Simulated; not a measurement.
# Calculated records

### A hypothetical structure for IrC

Symmetry: P6_3/mmc, No. 194, hexagonal system. The conventional cell has a = 2.867 Å, b = 2.867 Å, c = 5.715 Å, α = 90.00°, β = 90.00°, γ = 120.00°. Nearest to Ir lie 6 C at 2.19 Å. C has 6 Ir at 2.19 Å nearest. Farther neighbours are not listed.

```yaml
method: DFT, PBEsol, plane-wave PAW, files of the set soft_1, scalar-relativistic, no spin, cell and ions relaxed at zero pressure; PAW set soft_1
program: unnamed code
settings: cutoff 420 eV, 9×9×6 k-mesh, Fermi-Dirac occupations, smearing width 0.05 eV, PAW set soft 1
cost: 1 run, 16 s in all on 4 threads of Intel Xeon Platinum 8488C (Sapphire Rapids), shared host (the runs of this entry)
notes: Spin-orbit coupling is left out, which can matter for elements this heavy. The runs have no spin, and magnetism wasn’t tested.
space_group_relaxed: P6_3/mmc
conventional_cell: a = 2.867, b = 2.867, c = 5.715 Å; α = 90.0°, β = 90.0°, γ = 120.0°
volume_per_atom: 10.17 Å³ (guess 12.43)
```

IrC relaxes to P6_3/mmc with a = 2.867, b = 2.867 and c = 5.715 Å. The guessed volume was 22 % too large.

[Logs are printed without paths, hosts, clocks, repeated set-up lines and the standing remarks that a program may print on its own settings, such as how far it seeks lower states.]

[Hosts, paths, dates, database ids (printed as entryN), source tags and the programs' standing remarks are cut or masked in the printed files.]
